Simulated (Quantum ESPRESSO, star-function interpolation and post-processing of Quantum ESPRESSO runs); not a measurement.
# Conductivity mass and electron mobility of n-type zinc-blende AlN at constant relaxation time

A measured mobility gives a scattering time only after a mass has been put in, and a calculated scattering time gives a layer resistance only by the same route. In zinc-blende AlN the choice of mass needs thought. The gap is indirect, and the electrons sit in ellipsoidal valleys at the X points, heavy along one axis and light across it. We ask which average of these masses governs the conductivity, and what mobility follows for a chosen relaxation time.

## From the Boltzmann equation to an inverse mass

Let electrons of charge $-e$ and band energy $E(\mathbf k)$ feel a weak, uniform, steady field $\boldsymbol{\mathcal E}$. The first approximation is that all scattering returns the occupation to its equilibrium form $f$ at a single rate $1/\tau$:

$$-\frac{e}{\hbar}\,\boldsymbol{\mathcal E}\cdot\nabla_{\mathbf k}(f+\delta f)=-\frac{\delta f}{\tau}.$$

To first order in the field, $\delta f$ is dropped on the left. With the velocity $v_a=(1/\hbar)\,\partial E/\partial k_a$,

$$\delta f=e\tau\sum_b \mathcal E_b v_b\,\frac{\partial f}{\partial E}.$$

The current density is $-e$ times the sum of $v_a\,\delta f$ over states, with a factor 2 for spin. Hence

$$\sigma_{ab}=e^2\tau\int\frac{2\,d^3k}{(2\pi)^3}\,v_av_b\left(-\frac{\partial f}{\partial E}\right).$$

Since $v_b\,\partial f/\partial E=(1/\hbar)\,\partial f/\partial k_b$, we can integrate by parts. The boundary term vanishes because $f$ and $v_a$ are periodic in the Brillouin zone:

$$\sigma_{ab}=-\frac{e^2\tau}{\hbar}\int\frac{2\,d^3k}{(2\pi)^3}\,v_a\frac{\partial f}{\partial k_b}
=e^2\tau\int\frac{2\,d^3k}{(2\pi)^3}\,f\,\frac{1}{\hbar^2}\frac{\partial^2E}{\partial k_a\partial k_b}.$$

The conductivity is therefore the inverse mass tensor summed over the carriers.

The second approximation is a parabolic valley. With $\mathbf k$ measured from its minimum,

$$E=E_c+\sum_i\frac{\hbar^2k_i^2}{2m_i}.$$

The second derivative is now constant and leaves the integral, and what remains is the number of electrons in the valley:

$$\sigma_{ab}^{\rm valley}=n_{\rm valley}\,e^2\tau\left(\frac1m\right)_{ab}.$$

No form of $f$ was assumed, so this holds at any degeneracy.

The six X points on the zone boundary form three pairs, each joined by a reciprocal lattice vector, so there are three whole valleys, with long axes along $x$, $y$ and $z$. Each holds $n/3$ electrons. Along $x$, one valley responds with $m_l$ and two with $m_t$:

$$\sigma_{xx}=\frac{n}{3}e^2\tau\left(\frac1{m_l}+\frac2{m_t}\right)=\frac{ne^2\tau}{m_c},\qquad
\frac1{m_c}=\frac13\left(\frac1{m_l}+\frac2{m_t}\right).$$

The same sum appears along $y$ and $z$, and the off-diagonal terms are zero. The crystal conducts isotropically although no single valley does.

## The numbers for AlN

The density $n$ counts free electrons, not donors. The masses are computed band-edge values.

| quantity | symbol | value | unit | origin |
| --- | --- | --- | --- | --- |
| temperature | $T$ | 300 | K | chosen condition |
| electron density | $n$ | 1.00×10¹⁸ | cm⁻³ | chosen condition |
| relaxation time | $\tau$ | 10 | fs | chosen condition |
| longitudinal mass of the conduction valley at the X point | $m_l$ | 0.525 | m₀ | computed [1] |
| transverse mass (twofold) of the conduction valley at the X point | $m_t$ | 0.317 | m₀ | computed [1] |
| number of equivalent valleys | $g$ | 3 | – | computed [1] |
| distance from the conduction edge to the next valleys, 1 at the Γ point (context) | $\Delta E_{next}$ | 0.855 | eV | computed [1] |
| non-parabolicity α of E(1 + αE) = ħ²k²/2m, from the computed band at two small steps from the extremum, mean over the light directions, conduction valley (context) | $\alpha$ | 0.14 | 1/eV | computed [1] |
| fundamental gap, indirect, from the Γ point to the X point (context) | $E_g$ | 3.18 | eV | computed [1] |

[1] Computed: Quantum ESPRESSO 7.5, DFT PBEsol, scalar-relativistic, plane waves, GBRV ultrasoft pseudopotentials.

Constants: $m_0$ = 9.1094×10⁻³¹ kg; $e$ = 1.6022×10⁻¹⁹ C.

**Conductivity mass.** The harmonic mean gives

$$m_c=\frac{3}{1/0.525+2/0.317}\,m_0=0.365\,m_0.$$

**Density-of-states mass.** Counting states instead multiplies the widths of the ellipsoid, each proportional to $\sqrt{m_i}$, and so leads to the geometric mean:

$$m_d=(m_lm_t^2)^{1/3}=(0.525\times0.317^2)^{1/3}\,m_0=0.375\,m_0.$$

**Conductivity per relaxation time.** For the free-electron mass, with $1\ \mathrm{cm^{-3}}=10^6\ \mathrm{m^{-3}}$,

$$\frac{ne^2}{m_0}=\frac{1.00\times10^{18}\times10^6\times(1.6022\times10^{-19})^2}{9.1094\times10^{-31}}
=2.818\times10^{16}\ \mathrm{\Omega^{-1}\,m^{-1}\,s^{-1}}.$$

Dividing by the mass ratio $m_c/m_0$,

$$\frac{\bar\sigma}{\tau}=\frac{2.818\times10^{16}}{0.365}=7.72\times10^{16}\ \mathrm{\Omega^{-1}\,m^{-1}\,s^{-1}}.$$

**Mobility.** From $\bar\sigma=ne\mu$ we have $\mu=e\tau/m_c$. With $\tau=10\times10^{-15}$ s and $1\ \mathrm{m^2}=10^4\ \mathrm{cm^2}$,

$$\mu=\frac{1.602\times10^{-33}}{3.325\times10^{-31}}\times10^4=48.2\ \mathrm{cm^2/(V\,s)}.$$

**Resistivity.** With $1\ \mathrm{\Omega\,m}=100\ \mathrm{\Omega\,cm}$,

$$\rho=\frac{100}{7.72\times10^{16}\times10\times10^{-15}}=0.130\ \mathrm{\Omega\,cm}.$$

## Against the full bands

The reference is a calculation, not a measurement. It keeps the constant $\tau$ but replaces the parabolas by the full computed bands, interpolated from an $18\times18\times18$ mesh onto $108\times108\times108$ points.

| quantity | this estimate | held against | unit | estimate less reference |
| --- | --- | --- | --- | --- |
| mean of the diagonal of σ/τ | 7.72×10¹⁶ | 7.55×10¹⁶ (a) | 1/(Ω m s) | +1.7×10¹⁵ (+2.3 %) |

(a) Full calculation: star-function interpolation and post-processing of Quantum ESPRESSO runs, DFT PBEsol, scalar-relativistic, plane waves, GBRV ultrasoft pseudopotentials.

The estimate is 2.3 % high. Non-parabolicity has the right sign, and its size can be found from the listed $\alpha$. Let $x=\sum_i\hbar^2k_i^2/2m_i$ and measure $E$ from the band edge. Then $E(1+\alpha E)=x$ gives $E\approx x-\alpha x^2$, and

$$\frac1{\hbar^2}\frac{\partial^2E}{\partial k_i^2}\approx\frac1{m_i}\left[1-2\alpha x-2\alpha\frac{\hbar^2k_i^2}{m_i}\right].$$

For a dilute electron gas the thermal averages are $\langle x\rangle=\tfrac32k_BT$ and $\langle\hbar^2k_i^2/m_i\rangle=k_BT$. The conductivity is thus lowered by the fraction $5\alpha k_BT$. With $k_BT\approx0.026$ eV this is about 2 %, which accounts for most of the difference. The argument takes one $\alpha$ for all directions. The full calculation shows the same thermal effect: at this density, doubling the temperature lowers its $\bar\sigma/\tau$ by roughly another 2 %. The next valley, at Γ, lies 0.855 eV higher, more than thirty times $k_BT$, and is empty.

The comparison cannot choose between the two masses. Using $m_d$ would lower the estimate by about 3 % and bring it closer to the reference, but only because the wrong average would imitate the missing non-parabolicity. The derivation decides for $m_c$.

## What the mobility does and does not say

Both calculations use the same PBEsol bands, so their agreement does not test the masses themselves. Semilocal functionals make gaps too small, which tends to make masses too light. For the X valley the relevant separations are those at X, wider than the indirect gap, so the effect should be milder than at a small direct gap. If the masses were ten per cent heavier, the mobility would be about ten per cent lower.

The relaxation time is the larger doubt. It was chosen, and $\mu$ is proportional to it. Real scattering depends on energy and, in such valleys, on direction; the latter can change the weights of $m_l$ and $m_t$. Moreover, 10 fs implies a level width $\hbar/\tau$ of roughly 0.07 eV, larger than $k_BT$, so the picture of sharp band states is already strained. Rigid bands also omit impurity bands and incomplete ionisation of donors.

AlN is usually grown as wurtzite, whose conduction minimum lies at Γ. These masses and this valley count do not carry over to it.

## Rule of thumb

For equivalent ellipsoidal valleys in a cubic crystal, use the harmonic mean of the principal masses for conduction and keep the geometric mean for counting states. In zinc-blende AlN each femtosecond of relaxation time is then worth about 4.8 cm²/(V s) of mobility. The rule needs a $\tau$ common to all carriers, long enough that $\hbar/\tau$ is small beside $k_BT$, and carriers close to the band edge. For a dilute gas, the last condition means that $5\alpha k_BT$ is small.

Measured cost of this study's runs, whether or not they are used above (Quantum ESPRESSO's pw.x, PBEsol, AlN, 2 atoms, cutoff 45 Ry), all on 8 MPI ranks of Arm Neoverse V1, shared host:

| run | k-mesh | dense mesh | wall time |
| --- | --- | --- | --- |
| cell relaxation | 8×8×8 | – | 2.5 s |
| SCF | 8×8×8 | – | 1.6 s |
| states at fixed density | 18×18×18 | 18×18×18 | 2.6 s |
| bands at fixed density | – | – | 2.8 s |

Each time is that of one step. Some steps read the files of earlier runs, which need not all be listed here.
